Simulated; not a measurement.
# The potential step between two gates: 1T-HfTe2 bilayer, AA

Two oppositely charged gates put a neutral stack in a displacement field D. The voltage between them is D/ε₀ times an electrical distance, shorter than the real one because the stack screens.

Set-up. Plane waves with PAW datasets (the program's set soft_2), PBE-D3(BJ); isolated slab, charged sheets 5 Å from the outer atoms behind model barriers, atoms held. Voltages count from the uncharged case.

| run | D/ε₀ (V/nm) | step in an electron's potential, upper less lower gate (eV) |
| --- | --- | --- |
| run 1 | −1.810 | −1.384 |
| run 2 | 0.000 | 0.000 |
| run 3 | 0.905 | 0.692 |
| run 4 | 1.810 | 1.384 |
| run 5 | 2.714 | 2.076 |
| run 6 | 3.619 | ? |

Q: Estimate the withheld value from the rows shown.

A least-squares line through the 5 rows shown has slope 0.7648 and intercept 0.0000; no row lies more than 0.001 eV off it. The size of the slope, 0.765 nm, is the electrical distance; the sheets are 2.022 nm apart, and screening reaches beyond the outer atoms. At 3.619 it gives 0.7648 × 3.619 + 0.0000 = 2.768 eV, beyond the rows fitted. Rounding and scatter of the rows alone allow about ±0.001 eV there.

The run itself gives 2.769 eV: a miss of +0.001 eV, or 0.0 % of the value. Screening stays linear to within 1 % over this range.

Caveats: The gates are model sheets, not atoms. Spin-orbit coupling is left out, which changes the bands of elements this heavy.

Wall times in the study that this comes from, which may hold more runs than are used here (PBE-D3(BJ), HfTe2, 6 atoms, cutoff 420 eV), all on 4 threads of Arm Neoverse V1, shared host:

| run | k-mesh | runs | wall time |
| --- | --- | --- | --- |
| cell relaxation | 12×12×1 | 1 | 2.3 min |
| SCF, bands and DOS | 24×24×1 | 3 | 3 to 3.4 min each |
| SCF and bands | 24×24×1 | 3 | 3.3 to 3.6 min each |
